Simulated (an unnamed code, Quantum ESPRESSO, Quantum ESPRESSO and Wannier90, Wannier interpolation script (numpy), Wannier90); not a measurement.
**2H CrTe2 monolayer: intrinsic Hall effects**

Aim: the intrinsic anomalous Hall and Nernst conductivities of 2H CrTe2 monolayer, and how far they are converged.

Method: PBE, plane waves, spinors with spin–orbit coupling; Wannier interpolation, in Quantum ESPRESSO and Wannier90.

## Step 1: Starting point

The cell holds 3 atoms: 1 Cr and 2 Te. Cell: a = 3.529 Å, b = 3.529 Å, c = 16.590 Å, α = 90.0°, β = 90.0°, γ = 120.0°. own sheet built from covalent radii, 13 A of vacuum; start for a relaxation. Vacuum lies along c.

 

## Step 2: Coarse relaxation

The built sheet is only a guess, so atoms and in-plane cell are relaxed first, cheaply: no spin–orbit coupling and a coarse mesh. The height of the cell is held.

File input.yaml:

```yaml
crystal:
  lattice:
    - [3.52898, 0.0, 0.0]
    - [-1.76449, 3.056186, 0.0]
    - [0.0, 0.0, 16.59]
  atoms:
    - { symbol: Cr, position: [0.0, 0.0, 0.5], spin: 3.0 }
    - { symbol: Te, position: [0.33333333, 0.66666667, 0.60812708] }
    - { symbol: Te, position: [0.33333333, 0.66666667, 0.39187292] }
magnetization:
  spin_polarized: true
kpoints:
  mp_grid: { grid: [6, 6, 1] }
scf:
  occupations: { method: fermi_dirac, width: 0.05 }
  max_iter: 100
hamiltonian:
  xc: pbe
relax:
  adjacent_minimum: "off"
  f_tol: 0.05
  max_steps: 40
  cell: { fix: [c, alpha, beta] }
```

Started as:

```sh
> dft run input.yaml --threads 4 --pin off --max-ram 10240MiB --backend cpu --events-out ev --progress --plain --runs-dir out
```

Numbers of over 12 decimals in the logs are rounded to 6 here.

Log:

```text
Engine: dft, aarch64-unknown-linux-gnu
Pseudopotentials: kind: paw
Pseudopotential: Cr, paw, valence charge 14, recommended cutoff 420 eV (normal), Cr.paw
Pseudopotential: Te, paw, valence charge 16, recommended cutoff 420 eV (normal), Te.paw
Functional definition: PBE
  parameter kappa = 0.804
  parameter beta = 0.066725
[...]
cell:  # Å, volume = 192.0338 Å³
    - [3.655951, 0.0, 0.0]
    - [-1.827976, 3.166147, 0.0]
    - [0.0, 0.0, 16.59]
  atoms:
    - { symbol: Cr, position: [3.7007434429898743e-17, 3.2895496857430804e-17, 0.5] }
    - { symbol: Te, position: [0.333333, 0.666667, 0.602221] }
    - { symbol: Te, position: [0.333333, 0.666667, 0.397779] }
[key lines of the parts left out:]
SCF converged after 10 iterations
Magnetization: 2.0008 μB (24.0004 up, 21.9996 down)
Free energy (F): -17337.875705 eV
Fermi energy:    1.313653 eV
P = ⅓ Tr σ = 0.0021 GPa (0.021 kbar)
```

Elapsed: 19 s, on 4 threads of Arm Neoverse N1, shared host; peak memory 0.52 GiB.

Relaxation path:

| step | energy less that of the first step (eV) | largest force component (eV/Å) | pressure (GPa) | volume (Å³) |
| --- | --- | --- | --- | --- |
| 1 | 0.0000 | 0.4485 | 0.38 | 178.93 |
| 2 | -0.0228 | 0.8829 | 1.00 | 195.88 |
| 3 | -0.0961 | 0.0120 | 0.16 | 189.86 |
| 4 | -0.0974 | 0.0479 | -0.01 | 191.28 |
| 5 | -0.0978 | 0.0067 | -0.01 | 192.03 |
| 6* | -0.0992 | 0.0068 | 0.00 | 192.03 |

Relaxation steps marked * repeat the geometry before them on a plane-wave basis chosen anew for their cell, so energy and pressure can jump there.

The run keeps the 12 symmetry operations that it works with, so distortions that break them were not tested.

| cell as run | before | after | change |
| --- | --- | --- | --- |
| a (Å) | 3.529 | 3.656 | +3.6 % |
| b (Å) | 3.529 | 3.656 | +3.6 % |

The atoms that moved most (Å, along periodic axes as changes of fractional coordinates times the final cell, across vacuum about the mean position):

| atom | dx | dy | dz | length |
| --- | --- | --- | --- | --- |
| Te3 | 0.000 | 0.000 | 0.098 | 0.098 |
| Te2 | 0.000 | 0.000 | -0.098 | 0.098 |

The relaxed structure:

```cif
data_structure
_symmetry_space_group_name_H-M 'P 1'
_symmetry_Int_Tables_number 1
_cell_length_a 3.6560
_cell_length_b 3.6560
_cell_length_c 16.5900
_cell_angle_alpha 90.000
_cell_angle_beta 90.000
_cell_angle_gamma 120.000
_cell_volume 192.03
loop_
_atom_site_label
_atom_site_type_symbol
_atom_site_fract_x
_atom_site_fract_y
_atom_site_fract_z
_atom_site_occupancy
Cr1 Cr 0.00000 0.00000 0.50000 1
Te2 Te 0.33333 0.66667 0.60222 1
Te3 Te 0.33333 0.66667 0.39778 1
```

## Step 3: Relaxation

A finer mesh and a tighter force limit finish the relaxation; a new start also renews the basis for the changed cell.

input.yaml, the sections that differ from step 2:

```yaml
crystal:
  lattice:
    - [3.6559511157, 0.0, 0.0]
    - [-1.8279755578, 3.1661465412, 0.0]
    - [0.0, 0.0, 16.59]
  atoms:
    - { symbol: Cr, position: [0.0, 0.0, 0.5], spin: 3.0 }
    - { symbol: Te, position: [0.3333333333, 0.6666666667, 0.6022209986] }
    - { symbol: Te, position: [0.3333333333, 0.6666666667, 0.3977790014] }
kpoints:
  mp_grid: { grid: [8, 8, 1] }
relax:
  adjacent_minimum: "off"
  f_tol: 0.01
  max_steps: 60
  cell: { fix: [c, alpha, beta] }
# magnetization, scf, hamiltonian: as in step 2
```

Log:

```text
[...]
Crystal: 3 atoms, lattice volume = 192.034 Å³
Basis set: ecut = 420 eV, 3703 PW (Γ), exchange–correlation on 50×50×240 points (8 copies of the dense FFT grid, shifted against one another)
Bands: 30, of which v1, the nominal top of the filled ones, is band 23 counted from 1 (22 counted from 0)
Symmetry: 12 space group operations
[...]
--- Relaxed structure (3 steps of the walk, 2 accepted, 1 SCFs on fresh bases) ---
[...]
cell:  # Å, volume = 192.3087 Å³
    - [3.658566, -2.888805668122555e-11, 0]
    - [-1.829283, 3.168411, 0]
    - [0, 0, 16.59]
  atoms:
    - { symbol: Cr, position: [0, -2.878355989888598e-17, 0.500000] }
    - { symbol: Te, position: [0.333333, 0.666667, 0.601997] }
    - { symbol: Te, position: [0.333333, 0.666667, 0.398003] }
[key lines of the parts left out:]
SCF converged after 9 iterations
Magnetization: 2.0004 μB (24.0002 up, 21.9998 down)
Free energy (F): -17337.876958 eV
Fermi energy:    1.304215 eV
P = ⅓ Tr σ = 0.0045 GPa (0.045 kbar)
```

The job ended after 20 s (4 threads; peak memory 0.53 GiB).

Little changed from the start: no atom moved by 0.005 Å and no cell edge by 0.1 %.

The relaxations use PAW potentials, the runs below norm-conserving ones.

## Step 4: SCF on spinors

Without spin–orbit coupling the anomalous Hall conductivity of a collinear magnet vanishes, so the run uses two-component states. It also sets the energy scale for the windows of the Wannier step. With the coupling on, the direction of the moments lowers the symmetry and decides which components may be finite.

Starting order: parallel moments, majority spin along (0.00, 0.00, 1.00).

File scf.in:

```
&control
  calculation = 'scf', prefix = 'w', outdir = './tmp', pseudo_dir = './pseudo'
/
&system
  ibrav = 0, nat = 3, ntyp = 2
  ecutwfc = 80
  occupations = 'smearing', smearing = 'fd', degauss = 0.003675
  nbnd = 59
  noncolin = .true., lspinorb = .true.
  starting_magnetization(1) = 0.321, angle1(1) = 0.0000, angle2(1) = 0.0000
/
&electrons
  conv_thr = 1e-09, mixing_beta = 0.7, mixing_mode = 'TF', electron_maxstep = 100
/
CELL_PARAMETERS angstrom
 3.65856623 -0.00000000 -0.00000000
 -1.82928311 3.16841129 -0.00000000
 -0.00000000 -0.00000000 16.59000000
ATOMIC_SPECIES
 Cr 1.0 Cr.upf
 Te 1.0 Te.upf
ATOMIC_POSITIONS crystal
 Cr 0.00000000 -0.00000000 0.50000000
 Te 0.33333333 0.66666667 0.60199691
 Te 0.33333333 0.66666667 0.39800309
K_POINTS automatic
 7 7 1 0 0 0
```

Started as:

```sh
> OMP_NUM_THREADS=1 mpirun -n 4 pw.x -nk 4 -in scf.in > scf.out
```

Log:

```text
[excerpt: banner, timings and solver notes left out]
Program PWSCF v.7.5 starts
     bravais-lattice index     =            0
     lattice parameter (alat)  =       6.9137  a.u.
     unit-cell volume          =    1297.7632 (a.u.)^3
     number of atoms/cell      =            3
     number of atomic types    =            2
     number of electrons       =        46.00
     number of Kohn-Sham states=           59
     kinetic-energy cutoff     =      80.0000  Ry
     charge density cutoff     =     320.0000  Ry
     scf convergence threshold =      1.0E-09
     mixing beta               =       0.7000
     number of iterations used =            8  TF        mixing
     Exchange-correlation= PBE
                           (   1   4   3   4   0   0   0)
     Noncollinear calculation with spin-orbit
     celldm(1)=   6.913688  celldm(2)=   0.000000  celldm(3)=   0.000000
     celldm(4)=   0.000000  celldm(5)=   0.000000  celldm(6)=   0.000000
     crystal axes: (cart. coord. in units of alat)
               a(1) = (   1.000000  -0.000000  -0.000000 )
               a(2) = (  -0.500000   0.866025  -0.000000 )
               a(3) = (  -0.000000  -0.000000   4.534563 )
     reciprocal axes: (cart. coord. in units 2 pi/alat)
               b(1) = (  1.000000  0.577350  0.000000 )
               b(2) = (  0.000000  1.154701  0.000000 )
               b(3) = (  0.000000  0.000000  0.220528 )
     PseudoPot. # 1 for Cr read from file:
     ./pseudo/Cr.upf
     Pseudo is Norm-conserving + core correction, Zval = 14.0
     Generated using ONCVPSP code by D. R. Hamann
     PseudoPot. # 2 for Te read from file:
     ./pseudo/Te.upf
     Pseudo is Norm-conserving + core correction, Zval = 16.0
     Generated using ONCVPSP code by D. R. Hamann
     atomic species   valence    mass     pseudopotential
     Cr               14.00     1.00000     Cr( 1.00)
     Te               16.00     1.00000     Te( 1.00)
     12 Sym. Ops. (no inversion) found
   Cartesian axes
     site n.     atom                  positions (alat units)
         1        Cr     tau(   1) = (   0.0000000  -0.0000000   2.2672816  )
         2        Te     tau(   2) = (  -0.0000000   0.5773503   2.7297931  )
         3        Te     tau(   3) = (  -0.0000000   0.5773503   1.8047702  )
     number of k points=    12  Fermi-Dirac smearing, width (Ry)=  0.0037
                       cart. coord. in units 2pi/alat
        k(    1) = (   0.0000000   0.0000000   0.0000000), wk =   0.0204082
[... cut ...]
     2.5661   3.3362   3.4351   3.6525   3.7544   4.3755   5.7874   6.2523
     7.4219   7.5370   7.7886
          k =-0.1429 0.5774 0.0000 ( 15680 PWs)   bands (ev):
   -71.1509 -68.4893 -43.0376 -42.5529 -42.2825 -40.1058 -39.8157 -39.5224
   -35.9983 -35.9977 -35.9694 -35.9682 -35.9521 -35.9501 -35.9445 -35.9391
   -34.5518 -34.5499 -34.5107 -34.5095 -34.5001 -34.4998 -34.4860 -34.4856
   -34.4804 -34.4768 -34.4762 -34.4677  -9.4735  -9.3034  -8.6811  -8.4751
    -3.6698  -3.5837  -2.7340  -2.6685  -1.8120  -1.5225  -0.9336  -0.8366
    -0.6471  -0.5870   0.0868   0.0890   0.6366   0.6652   1.3030   2.3733
     2.7659   3.4667   3.5359   3.7379   3.8824   4.4433   4.8861   5.3526
     7.6859   7.8173   7.8898
          k =-0.2857 0.4949 0.0000 ( 15670 PWs)   bands (ev):
   -71.1509 -68.4892 -43.0380 -42.5528 -42.2828 -40.1062 -39.8158 -39.5228
   -35.9984 -35.9974 -35.9693 -35.9677 -35.9518 -35.9506 -35.9447 -35.9389
   -34.5515 -34.5492 -34.5101 -34.5093 -34.5001 -34.4999 -34.4860 -34.4859
   -34.4803 -34.4766 -34.4761 -34.4679  -9.4004  -9.2304  -8.6156  -8.4093
    -3.1310  -3.0915  -2.5751  -2.2562  -2.0210  -1.8150  -1.7358  -1.4137
    -1.3068  -1.2109   0.0129   0.0881   0.5617   0.6550   1.4819   2.2159
     2.6080   3.5342   3.5426   3.5593   3.7857   4.5417   5.3899   5.9279
     6.4177   6.7719   8.2992
     the Fermi energy is     1.3575 ev
!    total energy              =    -597.24691229 Ry
     estimated scf accuracy    <          3.6E-10 Ry
     smearing contrib. (-TS)   =      -0.00167486 Ry
     internal energy E=F+TS    =    -597.24523743 Ry
     The total energy is F=E-TS. E is the sum of the following terms:
     one-electron contribution =   -1845.34247717 Ry
     hartree contribution      =     924.39581804 Ry
     xc contribution           =    -124.91580775 Ry
     ewald contribution        =     448.61722945 Ry
     total magnetization       =    -0.00     0.00     2.07 Bohr mag/cell
     absolute magnetization    =     3.34 Bohr mag/cell
     convergence has been achieved in  32 iterations
     XML data file, charge density, pseudopotentials, collected wavefunctions
     Called by init_run:
     Called by electrons:
     Called by c_bands:
     Called by *egterg:
     Called by h_psi:
     General routines
     Parallel routines
=------------------------------------------------------------------------------=
   JOB DONE.
=------------------------------------------------------------------------------=
=------------------------------------------------------------------------------=
   JOB DONE.
=------------------------------------------------------------------------------=
```

Hardware: 4 MPI ranks.

Numbers from this step:

```
Fermi energy           : 1.357 eV
magnetization          : 0, 0, 2.07 μB
absolute magnetization : 3.34 μB
```

Spin moment in the sphere by atom:

| atom | x (μB) | y (μB) | z (μB) | size |
| --- | --- | --- | --- | --- |
| Cr1 | 0.00 | 0.00 | 2.47 | 2.47 |
| Te2 | 0.00 | 0.00 | -0.19 | 0.19 |
| Te3 | 0.00 | 0.00 | -0.19 | 0.19 |

The run ends ferromagnetic, in the typed pattern.

## Step 5: States along a path

A path that lies mostly off the mesh serves as the test of the interpolation.

File bands.in:

```
&control
  calculation = 'bands', prefix = 'w', outdir = './tmp', pseudo_dir = './pseudo', verbosity = 'low'
/
&system
  ibrav = 0, nat = 3, ntyp = 2
  ecutwfc = 80
  occupations = 'smearing', smearing = 'fd', degauss = 0.003675
  nbnd = 59
  noncolin = .true., lspinorb = .true.
  starting_magnetization(1) = 0.321, angle1(1) = 0.0000, angle2(1) = 0.0000
/
&electrons
  conv_thr = 1e-09, mixing_beta = 0.7, mixing_mode = 'TF', electron_maxstep = 100, diago_full_acc = .true.
/
CELL_PARAMETERS angstrom
 3.65856623 -0.00000000 -0.00000000
 -1.82928311 3.16841129 -0.00000000
 -0.00000000 -0.00000000 16.59000000
ATOMIC_SPECIES
 Cr 1.0 Cr.upf
 Te 1.0 Te.upf
ATOMIC_POSITIONS crystal
 Cr 0.00000000 -0.00000000 0.50000000
 Te 0.33333333 0.66666667 0.60199691
 Te 0.33333333 0.66666667 0.39800309
K_POINTS crystal_b
4
 0.00000000 0.00000000 0.00000000 10
 0.50000000 0.00000000 -0.00000000 10
 0.33333333 0.33333333 -0.00000000 10
 0.00000000 0.00000000 0.00000000 10
```

Started as:

```sh
> OMP_NUM_THREADS=1 mpirun -n 4 pw.x -nk 4 -in bands.in > bands.out
```

Log:

```text
[excerpt: banner, timings and solver notes left out]
[banner, memory and clock lines left out]
     bravais-lattice index     =            0
     lattice parameter (alat)  =       6.9137  a.u.
     unit-cell volume          =    1297.7632 (a.u.)^3
     number of atoms/cell      =            3
     number of atomic types    =            2
     number of electrons       =        46.00
     number of Kohn-Sham states=           59
     kinetic-energy cutoff     =      80.0000  Ry
     charge density cutoff     =     320.0000  Ry
     Exchange-correlation= PBE
[...]
-36.0032 -36.0012 -35.9736 -35.9726 -35.9550 -35.9500 -35.9458 -35.9406
   -34.5586 -34.5572 -34.5101 -34.5080 -34.5076 -34.5067 -34.4894 -34.4837
   -34.4812 -34.4805 -34.4801 -34.4708 -11.1321 -11.0151 -10.0867  -9.8783
    -3.3782  -3.1442  -0.8664  -0.7481  -0.0246  -0.0048   0.0240   0.1053
     0.2106   0.6868   0.8547   1.1123   1.4076   2.7777   3.2997   3.4643
     3.7987   3.8838   4.1679   4.2673   4.3270   4.6423   5.3733   5.4894
     6.1183   6.1549   6.6994
     XML data file, pseudopotentials, collected wavefunctions
```

Hardware: 4 MPI ranks.

## Step 6: States on the Wannier mesh

This interface needs every point of a uniform mesh, without symmetry, and many empty states for the outer window.

File nscf.in:

```
&control
  calculation = 'nscf', prefix = 'w', outdir = './tmp', pseudo_dir = './pseudo', verbosity = 'low'
/
&system
  ibrav = 0, nat = 3, ntyp = 2
  ecutwfc = 80
  occupations = 'smearing', smearing = 'fd', degauss = 0.003675
  nbnd = 122
  noncolin = .true., lspinorb = .true.
  starting_magnetization(1) = 0.321, angle1(1) = 0.0000, angle2(1) = 0.0000
  nosym = .true., noinv = .true.
/
&electrons
  conv_thr = 1e-09, mixing_beta = 0.7, mixing_mode = 'TF', electron_maxstep = 100, diago_full_acc = .true.
/
CELL_PARAMETERS angstrom
 3.65856623 -0.00000000 -0.00000000
 -1.82928311 3.16841129 -0.00000000
 -0.00000000 -0.00000000 16.59000000
ATOMIC_SPECIES
 Cr 1.0 Cr.upf
 Te 1.0 Te.upf
ATOMIC_POSITIONS crystal
 Cr 0.00000000 -0.00000000 0.50000000
 Te 0.33333333 0.66666667 0.60199691
 Te 0.33333333 0.66666667 0.39800309
K_POINTS crystal
16
 0.0000000000 0.0000000000 0.0000000000 0.06250000
 0.0000000000 0.2500000000 0.0000000000 0.06250000
 0.0000000000 0.5000000000 0.0000000000 0.06250000
 ... (the rest of the uniform mesh)
```

Started as:

```sh
> OMP_NUM_THREADS=1 mpirun -n 4 pw.x -nk 4 -in nscf.in > nscf.out
```

Log:

```text
[excerpt: banner, timings and solver notes left out]
[banner, memory and clock lines left out]
     bravais-lattice index     =            0
     lattice parameter (alat)  =       6.9137  a.u.
     unit-cell volume          =    1297.7632 (a.u.)^3
     number of atoms/cell      =            3
     number of atomic types    =            2
     number of electrons       =        46.00
     number of Kohn-Sham states=          122
     kinetic-energy cutoff     =      80.0000  Ry
     charge density cutoff     =     320.0000  Ry
[...]
13.6447  13.6602  13.7469  13.8329  15.3062  15.4317  15.8622  15.9048
    16.6711  16.7467  16.9016  16.9026  17.0100  17.1717  17.2839  17.3014
    17.3126  17.4348  17.8606  18.0597  18.1580  18.2252  18.6461  18.7186
    19.8380  19.9110  20.1037  20.1087  20.3026  20.3441  20.3787  20.4809
    20.5496  20.5743
     the Fermi energy is     1.3828 ev
     (compare with:     1.3575 eV, computed in scf)
     XML data file, pseudopotentials, collected wavefunctions
```

## Step 7: The interface to Wannier90

Overlaps between neighbouring points give spreads and the position operator; the spin matrices serve the spin current.

File pw2wan.in:

```
&inputpp
  outdir = './tmp', prefix = 'w', seedname = 'w'
  write_mmn = .true., write_amn = .true., write_spn = .true., spn_formatted = .true.
/
```

Started as:

```sh
> OMP_NUM_THREADS=1 mpirun -n 4 pw2wannier90.x -in pw2wan.in > pw2wannier90.out
```

Log:

```text
[excerpt: banner, timings and solver notes left out]
[banner, memory and clock lines left out]
     Reading nscf_save data
     ./tmp/w.save/
     IMPORTANT: XC functional enforced from input :
     Exchange-correlation= PBE
                           (   1   4   3   4   0   0   0)
     Any further DFT definition will be discarded
     Please, verify this is what you really want
     Reading collected, re-writing distributed wavefunctions
      Spin CASE ( non-collinear )
  Wannier mode is: standalone
  -----------------
  *** Reading nnkp
  -----------------
[...]
0.000000   -0.000000    2.267282  2  1  1    1.000000
[... cut ...]
  *** Compute  A projections
  Number of local k points =       16
  AMN calculated
  ---------------
  *** Compute  M
  ---------------
  Number of local k points =       16
  MMN calculated
  ------------------
  *** Compute  Spin
  ------------------
  Number of local k points =       16
  SPIN calculated
  *** Orbital terms are not computed
  *** SHC terms are not computed
  ----------------
  *** Write bands
  ----------------
  *** Plot info is not printed
  *** Parity info is not printed
  ------------
  *** Stop pp
  ------------
     Internal routines:
     Internal routines:
```

[end of part 1 of 3]

[Logs and program files are shortened in this print: banners, set-up blocks, solver, clock and traceback lines can be left out without a mark of their own.]

[Logs are printed without paths, hosts, clocks, repeated set-up lines and the standing remarks that a program may print on its own settings, such as how far it seeks lower states.]

[Hosts, paths, dates, database ids (printed as entryN), source tags and the programs' standing remarks are cut or masked in the printed files.]

[Where a cell is said to come from a database of computed structures, the database is the Materials Project.]

[Lattice constants of own cells that a recipe calls measured were typed without a cited source.]
